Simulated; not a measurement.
# La2IClO2: complex band structure

A new crystal, La2IClO2: structure, gap and complex bands. It is built by putting I for Br in the La2BrClO2 structure of space group P4mm, with the volume rescaled by atomic radii. The parent structure comes from the Materials Project.

Main program and level: unnamed code; PBE DFT, plane waves, PAW files, in the first sound run; inputs show where later runs differ.

This is a report of a sequence of runs, with most program output left out.

The structure was built from a prototype and need not be the compound's stable phase.

## Step 1: Starting point

Symmetry: P4mm, No. 99, tetragonal system. The conventional cell has a = 4.200 Å, b = 4.200 Å, c = 7.405 Å, α = 90.00°, β = 90.00°, γ = 90.00°. Nearest to La lie 4 O at 2.43 Å and 4 I at 3.35 Å and 2 Cl at 3.55 to 3.86 Å and 4 La at 3.85 Å. Nearest to La lie 4 O at 2.44 Å and 4 Cl at 3.28 Å and 2 I at 3.40 to 4.00 Å and 4 La at 3.85 Å. Nearest to I lie 6 La at 3.35 to 4.00 Å. Nearest to Cl lie 6 La at 3.28 to 3.86 Å and 4 O at 3.37 Å. Nearest to O lie 4 La at 2.43 to 2.44 Å. It derives from La2BrClO2. I for Br in the La2BrClO2 structure of space group P4mm. Farther neighbours and most contacts between anions are not listed.

## Step 2: Relaxing the new crystal

The substituted atoms don't fit the parent's cell, so cell and atoms relax together. A small smearing keeps the run stable in case the gap closes on the way.

input.yaml reads:

```yaml
crystal:
  lattice:
    - [4.1998225175, 0.0, 0.0]
    - [0.0, 4.1998225175, 0.0]
    - [0.0, 0.0, 7.4054931159]
  atoms:
    - { symbol: La, position: [0.0, 0.0, 0.161994] }
    - { symbol: La, position: [0.5, 0.5, 0.830482] }
    - { symbol: I, position: [0.5, 0.5, 0.370952] }
    - { symbol: Cl, position: [0.0, 0.0, 0.641386] }
    - { symbol: O, position: [0.5, 0.0, 0.997593] }
    - { symbol: O, position: [0.0, 0.5, 0.997593] }
kpoints:
  mp_grid: { grid: [6, 6, 4] }
scf:
  occupations: { method: gaussian, width: 0.03 }
hamiltonian:
  xc: pbe
output:
  forces: true
  stress: true
relax:
  f_tol: 0.02
  max_steps: 60
  cell: {}
```

The run is started by

```bash
$ dft run input.yaml --threads 2 --pin off --max-ram 4096MiB --backend cpu --events-out ev --progress --plain --runs-dir out
```

Run time: 41 s. Hardware: 2 threads of AMD EPYC 9R45, shared host; peak memory 0.54 GiB.

The steps of the relaxation:

```
step  energy less that of the first step (eV)  largest force component (eV/Å)  pressure (GPa)  volume (Å³)
   1                                   0.0000                          1.1529            0.33       130.62
   2                                  -0.0365                          1.4947            2.19       134.40
   3                                  -0.1856                          0.3386            0.44       135.18
   4                                  -0.2315                          0.3271            0.02       136.67
   5                                  -0.2513                          0.2024           -0.04       139.04
   6                                  -0.2539                          0.0540           -0.05       139.31
   7                                  -0.2545                          0.0101           -0.03       139.65
  8*                                  -0.2854                          0.0108            0.27       139.65
   9                                  -0.2917                          0.0488           -0.01       142.26
  10                                  -0.2920                          0.0463            0.05       143.49
  11                                  -0.2919                          0.0144           -0.01       144.01
 12*                                  -0.2996                          0.0147            0.02       144.01
  13                                  -0.2994                          0.0099            0.00       145.10
  14                                  -0.2987                          0.0100            0.02       146.06
 15*                                  -0.3013                          0.0102            0.03       146.06
  16                                  -0.3009                          0.0020            0.00       146.61
  17                                  -0.3004                          0.0062            0.00       147.10
 18*                                  -0.3015                          0.0062            0.00       147.10
```

Relaxation steps marked * repeat the geometry before them on a plane-wave basis chosen anew for their cell, so energy and pressure can jump there.

The run keeps the 8 symmetry operations that it works with, so distortions that break them were not tested.

```
     cell as run  before  after   change
           a (Å)   4.200  4.113   -2.1 %
           b (Å)   4.200  4.113   -2.1 %
           c (Å)   7.405  8.695  +17.4 %
volume (Å³/atom)   21.77  24.52  +12.6 %
```

The atoms that moved most (Å, as changes of fractional coordinates times the final cell):

```
atom     dx     dy      dz  length
 Cl4  0.000  0.000   0.430   0.430
 La1  0.000  0.000  -0.298   0.298
  I3  0.000  0.000  -0.158   0.158
 La2  0.000  0.000   0.151   0.151
  O5  0.000  0.000  -0.062   0.062
  O6  0.000  0.000  -0.062   0.062
```

Numbers from this step:

```yaml
free_energy: -22240.2472 eV
fermi_energy: 8.658 eV
pressure: 8.09e-4 GPa
```

The largest force component on a free atom ends at 0.0062 eV/Å.

## Step 3: Band edges

The energy window and the wavevectors of the next steps follow from the band edges, so these are searched first, off the mesh as well.

input.yaml reads:

```yaml
crystal:
  lattice:
    - [4.1130849647, 0.0, 0.0]
    - [0.0, 4.1130849647, 0.0]
    - [0.0, 0.0, 8.695361115]
  atoms:
    - { symbol: La, position: [0.0, 0.0, 0.127702353] }
    - { symbol: La, position: [0.5, 0.5, 0.8478486482] }
    - { symbol: I, position: [0.5, 0.5, 0.3527505479] }
    - { symbol: Cl, position: [0.0, 0.0, 0.6908608981] }
    - { symbol: O, position: [0.5, 0.0, 0.9904187764] }
    - { symbol: O, position: [0.0, 0.5, 0.9904187764] }
kpoints:
  mp_grid: { grid: [6, 6, 4] }
  band_path: { path: [VBM, CBM], npoints: 30 }
scf:
  occupations: { method: fixed }
hamiltonian:
  xc: pbe
output:
  eigenvalues: true
  write_potential: true
  write_density: true
  volumetric_format: npy
  elf: true
```

The job ended after 7.7 s (2 threads; peak memory 0.54 GiB; 15 s of CPU time).

This step gave:

```
free energy         : -22240.2473 eV
Fermi energy        : 6.965 eV
gap on the k-mesh   : 3.386 eV
gap on path         : 3.386 eV, by band count; negative where bands overlap
direct gap on path  : 3.386 eV
edge places on path : 0, 0 1/A along the path
```

Levels at VBM (eV): -3.35, -2.81, -2.66, -2.66, -2.17, -2.00, -2.00, -1.17, -1.17, -0.42, 0.00, 0.00, 3.39, 3.82, 3.94, 4.05, 4.08, 4.11.

Valence density in the ac plane at fractional y = 0.000, with atoms of La and Cl and O within 0.2 Å of it. It is the smooth field of the valence electrons, not physical close to the nuclei.

Ten steps, logarithmic in the rise over the least value, from '_' (0.0 e/Å³) to '@' (6.6 e/Å³), each cell a mean:
```
::::::--++##@@@@%%**==::::::
__....::--++####**++--......
........::--======--........
::::::......::::........::::
++==--::............::--====
****++==::..____....--==****
++****++--..____..::--++##**
==****++--..______::--++##**
****++==::..______..--==****
++++==--..__________::--==++
----::..______________..::--
....______________________..
____________________________
____________________________
____________....____________
____________......__________
........__..........__......
====--::....____......::--==
****++==::..______..::==++**
**##**++--........::==++****
******++--::::::::::==**##**
******++==========--==******
****++====**##%%##++==++****
++====--++##@@@@@@##==--==++
```
Columns run along a (4.1 Å), rows up along c (8.7 Å). Atoms in or near the plane, at fractional coordinates: La at (0.00, 0.13), Cl at (0.00, 0.69), O at (0.50, 0.99).

ELF in the ac plane at fractional y = 0.000, with atoms of La and Cl and O within 0.2 Å of it. It is the smooth field of the valence electrons, not physical close to the nuclei.

Ten even steps from '_' (0.01) to '@' (0.88), each cell a mean:
```
....__--%%@@##++%%@@**::__..
______::**%%@@%%@@%%++..____
....____::++####**==..____..
**++--..__..::::::..__..==++
@@@@%%++::__________--**%%@@
@@@@@@%%++::______--##@@@@@@
==##@@@@##==____..++%%@@@@**
==##@@@@##==____..++%%@@@@**
%%@@@@@@##--____..==%%@@@@@@
@@@@@@##==..______::**%%@@@@
%%%%**==..__________::++##%%
==--..__________________::--
____________________________
____________________________
____________________________
____________________________
....______________________..
##**==..______________::++**
@@@@%%**..__________--##@@@@
==**@@%%--__________++@@%%++
__--%%%%--..::--....**@@##..
--++%%##::--####**--==%%%%==
@@@@%%====##@@%%%%**--++%%@@
%%##--::**@@**++%%@@==::++%%
```
Columns run along a (4.1 Å), rows up along c (8.7 Å). Atoms in or near the plane, at fractional coordinates: La at (0.00, 0.13), Cl at (0.00, 0.69), O at (0.50, 0.99).

Electrostatic potential energy in the ac plane at fractional y = 0.000, with atoms of La and Cl and O within 0.2 Å of it. With pseudopotentials it is smooth inside the atoms' cores, unlike the true potential.

Values in eV, 24 rows by 14 columns, each cell a mean:
```
  5   5   8   9   7 -14 -35 -38 -29  -6  10   9   7   5
  9  10  11  11  11   5 -11 -16  -5   8  11  11  10  10
 11  11  12  12  12  11  10   9  10  11  12  12  11  11
 11  11  11  12  11  11  11  11  11  11  12  12  11  11
  3   5   9  11  11  11  10  10  11  11  11  10   8   4
-27 -20  -1   8  11  11  11  11  11  11  10   6  -9 -22
-39 -38 -19   2  10  11  11  11  11  11   8  -2 -30 -38
-39 -38 -21   1  10  12  12  12  12  12   8  -3 -31 -39
-33 -27  -7   7  12  12  12  12  12  12  10   4 -16 -29
 -4   0   8  11  13  13  13  13  13  13  12  10   5  -2
 11  11  12  13  13  13  13  13  13  13  13  13  12  11
 13  13  13  13  13  13  13  13  13  13  13  13  13  13
 13  13  13  13  13  13  13  13  13  13  13  13  13  13
 12  13  13  13  13  13  13  13  13  13  13  13  13  12
 11  11  12  12  12  12  13  13  13  12  12  12  12  11
  9  10  10  11  12  12  12  12  12  12  11  11  10  10
  6   6   8   9  10  11  12  12  12  11  10   9   7   6
 -4  -2   2   6   8  10  11  11  11  10   7   5   1  -3
-30 -26 -12  -2   6   8  10  11  10   8   3  -4 -18 -27
-30 -36 -30 -12   2   7  10  10   9   6  -2 -17 -35 -34
 -4 -25 -36 -19   1   7  10  11   9   6  -5 -24 -36 -19
-21 -32 -33 -15   3   7   8   8   8   7  -2 -20 -37 -29
-35 -32 -18  -4   5   2 -14 -19  -9   4   3  -7 -25 -33
-11  -7   0   5   5 -15 -36 -38 -30  -8   7   4  -3  -9
```
Columns run along a (4.1 Å; values clipped at the 3rd and 97th percentile), rows up along c (8.7 Å). Atoms in or near the plane, at fractional coordinates: La at (0.00, 0.13), Cl at (0.00, 0.69), O at (0.50, 0.99).

The searched edges give 3.39 eV, as on the mesh.

## Step 4: Complex bands, plane (001), k-mesh 6×6×4

This step: PBE DFT, plane waves, PAW files; complex bands by layer matching along the plane's normal.

The same crystal is laid in a cell whose first two vectors span the (001) plane (indices of the standard conventional cell, whose axes can be ordered otherwise than in the bulk input). At fixed energy and wavevector in the plane the solver finds all kz, real and complex. A few wavevectors are listed, (0, 0) and (0.5, 0) in units of the plane's reciprocal vectors; the slowest state needn't be among them.

Edit input.yaml of step 3 so:

```diff
@@ -2,4 +2,4 @@
   lattice:
-    - [4.1130849647, 0.0, 0.0]
-    - [0.0, 4.1130849647, 0.0]
+    - [4.113084965, 0.0, 0.0]
+    - [0.0, 4.113084965, 0.0]
     - [0.0, 0.0, 8.695361115]
@@ -14,3 +14,2 @@
   mp_grid: { grid: [6, 6, 4] }
-  band_path: { path: [VBM, CBM], npoints: 30 }
 scf:
@@ -21,5 +20,6 @@
   eigenvalues: true
-  write_potential: true
-  write_density: true
-  volumetric_format: npy
-  elf: true
+  transmission:
+    leads: [[0, 0]]
+    kpoints: [[0.0, 0.0], [0.5, 0.0]]
+    e_range: [-1.0, 4.39]
+    de: 0.13
```

It took 6 s on 2 threads; peak memory 0.67 GiB; 12 s of CPU time.

This step gave:

| Quantity | Value |
| --- | --- |
| level to which the leads are filled | 1.693 eV from the Fermi level |
| decay constant at the filling level, zone centre | 0.3538 Å⁻¹ |
| decay constant at the filling level, slowest listed point | 0.3538 Å⁻¹ |

K parallel (0, 0); values up to 1.5 1/Å, a degenerate pair printed once or twice; energies at which all values exceed this have no row. Table of Im kz of the slowest decaying states by energy, zero at the highest filled level on the SCF mesh:

```
energy (eV)  decay 1 (Å⁻¹)  decay 2 (Å⁻¹)  decay 3 (Å⁻¹)  decay 4 (Å⁻¹)
      -1.00          0.214          0.930           1.08           1.10
      -0.61          0.336          0.916           1.01           1.09
      -0.22          0.155          0.282          0.896          0.929
       0.04          0.185          0.224          0.881          0.888
       0.17          0.248          0.326          0.869          0.872
       0.56          0.299          0.477          0.817          0.843
       0.95          0.329          0.550          0.769          0.809
       1.34          0.347          0.596          0.723          0.770
       1.60          0.352          0.616          0.693          0.739
       1.99          0.354          0.637          0.647          0.687
       2.38          0.346          0.600          0.622          0.646
       2.77          0.331          0.534          0.551          0.645
       3.16          0.305          0.381          0.496          0.629
       3.55          0.226          0.263          0.436          0.589
       3.94          0.177          0.377          0.391          0.473
       4.33         0.0417          0.194          0.238          0.409
```

K parallel (0.5, 0); values up to 1.5 1/Å, a degenerate pair printed once or twice; energies at which all values exceed this have no row. Table of Im kz of the slowest decaying states by energy, zero at the highest filled level on the SCF mesh:

```
energy (eV)  decay 1 (Å⁻¹)  decay 2 (Å⁻¹)  decay 3 (Å⁻¹)  decay 4 (Å⁻¹)
      -1.00          0.217          0.264          0.625          0.670
      -0.74          0.204          0.355          0.591          0.710
      -0.48          0.367          0.406          0.535          0.738
      -0.22          0.412          0.442          0.452          0.758
       0.04          0.390          0.470          0.523          0.772
       0.30          0.493          0.517          0.602          0.761
       0.56          0.512          0.569          0.689          0.787
       0.82          0.529          0.599          0.692          0.790
       1.08          0.544          0.618          0.692          0.790
       1.34          0.558          0.629          0.690          0.783
       1.60          0.574          0.635          0.685          0.752
       1.99          0.591          0.617          0.636          0.678
       2.25          0.547          0.632          0.634          0.765
       2.51          0.510          0.618          0.625          0.753
       2.77          0.475          0.599          0.614          0.739
       3.03          0.439          0.575          0.599          0.723
       3.29          0.399          0.547          0.578          0.703
       3.55          0.348          0.510          0.548          0.679
       3.81          0.238          0.460          0.492          0.648
       4.07          0.208          0.269          0.285          0.483
       4.33          0.255          0.409          0.479          0.524
```

At the listed wavevectors the last open channel is at -0.48 eV and the next at +3.42 eV on the grid, wider than the gap, since narrow bands can fall between grid energies. At +1.73 eV, the grid energy nearest the filling level (the middle of the gap on the SCF mesh), the slowest state at the listed wavevectors decays with κ = 0.354 Å⁻¹, its amplitude falling by e over 2.8 Å. Through 1 nm of this crystal that state's transmission falls by exp(−2 × 0.354 Å⁻¹ × 10 Å) = 8.5e-4.

## Step 5: Complex bands, plane (100), k-mesh 6×4×6

The same for the (100) plane, at (0, 0) and (0.5, 0), to see how the decay depends on direction.

input.yaml reads:

```yaml
crystal:
  lattice:
    - [4.113084965, 0.0, 0.0]
    - [0.0, 8.695361115, 0.0]
    - [0.0, 0.0, 4.113084965]
  atoms:
    - { symbol: La, position: [0.0, 0.127702353, 0.0] }
    - { symbol: La, position: [0.5, 0.8478486482, 0.5] }
    - { symbol: I, position: [0.5, 0.3527505479, 0.5] }
    - { symbol: Cl, position: [0.0, 0.6908608981, 0.0] }
    - { symbol: O, position: [0.0, 0.9904187764, 0.5] }
    - { symbol: O, position: [0.5, 0.9904187764, 0.0] }
kpoints:
  mp_grid: { grid: [6, 4, 6] }
scf:
  occupations: { method: fixed }
hamiltonian:
  xc: pbe
output:
  eigenvalues: true
  transmission:
    leads: [[0, 0]]
    kpoints: [[0.0, 0.0], [0.5, 0.0]]
    e_range: [-1.0, 4.39]
    de: 0.09
```

Wall time 29 s (2 threads); peak memory 1.3 GiB.

This step gave:

```yaml
decay_constant_at_the_filling_level_zone_centre: 0.2623 Å⁻¹
decay_constant_at_the_filling_level_slowest_listed_point: 0.2623 Å⁻¹
```

K parallel (0, 0); values up to 1.5 1/Å, a degenerate pair printed once or twice; energies at which all values exceed this have no row. Im kz of the slowest decaying states against energy, zero at the highest filled level on the SCF mesh:

```
energy (eV)  decay 1 (Å⁻¹)  decay 2 (Å⁻¹)  decay 3 (Å⁻¹)  decay 4 (Å⁻¹)
      -1.00         0.0764          0.217          0.265          0.545
      -0.73          0.135          0.294          0.389          0.563
      -0.46          0.247          0.338          0.461          0.516
      -0.19          0.307          0.360          0.369          0.380
      -0.01          0.337          0.381          0.532          0.572
       0.08         0.0765          0.349          0.387          0.447
       0.35          0.152          0.380          0.401          0.525
       0.62          0.194          0.403          0.409          0.547
       0.89          0.221          0.414          0.421          0.559
       1.16          0.241          0.415          0.434          0.566
       1.43          0.254          0.413          0.442          0.568
       1.70          0.262          0.407          0.447          0.547
       1.88          0.265          0.401          0.449          0.532
       2.15          0.266          0.388          0.448          0.507
       2.42          0.263          0.370          0.445          0.480
       2.69          0.252          0.345          0.438          0.449
       2.96          0.229          0.312          0.414          0.430
       3.23          0.164          0.275          0.374          0.418
       3.50          0.233          0.327          0.395          0.431
       3.77          0.121          0.259          0.284          0.338
       4.04         0.0638          0.102          0.250          0.285
       4.31         0.0821          0.102          0.133          0.219
```

K parallel (0.5, 0); values up to 1.5 1/Å, a degenerate pair printed once or twice; energies at which all values exceed this have no row. Table of Im kz of the slowest decaying states by energy, zero at the highest filled level on the SCF mesh:

```
energy (eV)  decay 1 (Å⁻¹)  decay 2 (Å⁻¹)  decay 3 (Å⁻¹)  decay 4 (Å⁻¹)
    -1.0000         0.0822          0.265          0.331          0.348
    -0.7300          0.200          0.243          0.431          0.453
    -0.4600          0.311          0.349          0.483          0.525
    -0.2800          0.343          0.394          0.507          0.555
    -0.0100         0.0899          0.381          0.440          0.535
     0.2600          0.181          0.409          0.473          0.556
     0.5300          0.230          0.430          0.499          0.571
     0.7100          0.253          0.441          0.513          0.579
     0.9800          0.278          0.454          0.530          0.588
     1.2500          0.297          0.462          0.543          0.592
     1.5200          0.310          0.466          0.553          0.593
     1.7900          0.318          0.465          0.560          0.590
     1.9700          0.322          0.463          0.563          0.586
     2.2400          0.324          0.456          0.565          0.577
     2.5100          0.323          0.444          0.565          0.565
     2.7800          0.317          0.428          0.550          0.559
     2.9600          0.311          0.415          0.538          0.548
     3.2300          0.297          0.389          0.513          0.519
     3.5000          0.273          0.355          0.462          0.496
     3.7700          0.218          0.301          0.397          0.424
     4.0400         0.0921          0.189          0.207          0.324
     4.2200        0.00618          0.105          0.159          0.280
```

At the listed wavevectors the last open channel is at -0.01 eV and the next at +3.41 eV on the grid. At +1.70 eV, the grid energy nearest the filling level (the middle of the gap on the SCF mesh), the slowest state at the listed wavevectors decays with κ = 0.262 Å⁻¹, its amplitude falling by e over 3.8 Å; the first such run, plane (001), gave 0.354 Å⁻¹.

(Part 1 of 2 ends here.)

[Logs are printed without paths, hosts, clocks, repeated set-up lines and the standing remarks that a program may print on its own settings, such as how far it seeks lower states.]

[Hosts, paths, dates, database ids (printed as entryN), source tags and the programs' standing remarks are cut or masked in the printed files.]

[New means built here by substitution; the compound itself may be known and measured.]
